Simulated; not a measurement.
Records of electronic-structure calculations.

### Stack of 1T-BiTeI under honeycomb InAs, shifted by a third of the diagonal in a perpendicular field

The cell holds 5 atoms: 1 I, 1 Bi, 1 Te, 1 As and 1 In. Its edges and angles: a = 4.275 Å, b = 4.275 Å, c = 25.294 Å, α = 90.0°, β = 90.0°, γ = 120.0°. Regions: layer 1: 1T-BiTeI, 3 atoms (1 I, 1 Bi and 1 Te); layer 2: honeycomb InAs, 2 atoms (1 As and 1 In). Vacuum lies along c.

```xyz
5
Lattice="4.2747 0.0000 0.0000 -2.1374 3.7020 0.0000 0.0000 0.0000 25.2938" Properties=species:S:1:pos:R:3
I     2.1374    1.2340    9.0000
Bi    0.0000    0.0000   11.0460
Te    0.0000    2.4680   12.7722
As    0.0000    0.0000   15.6509
In    2.1374    1.2340   16.2938
```

| Property | Result |
| --- | --- |
| method | plane-wave DFT, LDA, built-in PAW (and 2 further levels or steps) |
| program | unnamed code |
| settings of one run | cutoff 420 eV, 12×12×1 k-mesh, smearing width 0.05 eV, 2 layers |
| cost | 10 runs, 6.6 min in all on 4 threads of Arm Neoverse V1, shared host (the runs of this entry) |
| notes | The program’s warnings: xc potential rough in thin density. Semilocal functionals give gaps that are too small, and excitons are not included. Spin-orbit coupling is left out, which matters for the bands of elements this heavy. |
| gap without field | 0.997 eV |
| ionisation energy, upper face | 4.67 eV |
| electron affinity, upper face | 3.68 eV |
| step between the vacuum levels | -1.04 eV |
| equivalent conductor thickness, atoms held | 9.40 Å |
| equivalent conductor thickness, atoms relaxed | 9.53 Å |

The induced dipole equals that of a perfect conductor 9.40 Å thick, while the outer atoms lie 7.29 Å apart; an out-of-plane ε follows only once a thickness t is chosen, by 1 − 1/ε = 9.40 Å / t. The two faces differ: the vacuum level above lies 1.04 eV lower than the one below.

[Logs are printed without paths, hosts, clocks, repeated set-up lines and the standing remarks that a program may print on its own settings, such as how far it seeks lower states.]

[Hosts, paths, dates, database ids (printed as entryN), source tags and the programs' standing remarks are cut or masked in the printed files.]

[Maps of the electrostatic potential energy from the program leave out the sawtooth potential of an applied field or a dipole correction, so their vacuum need not be flat; planar profiles and work functions include it.]
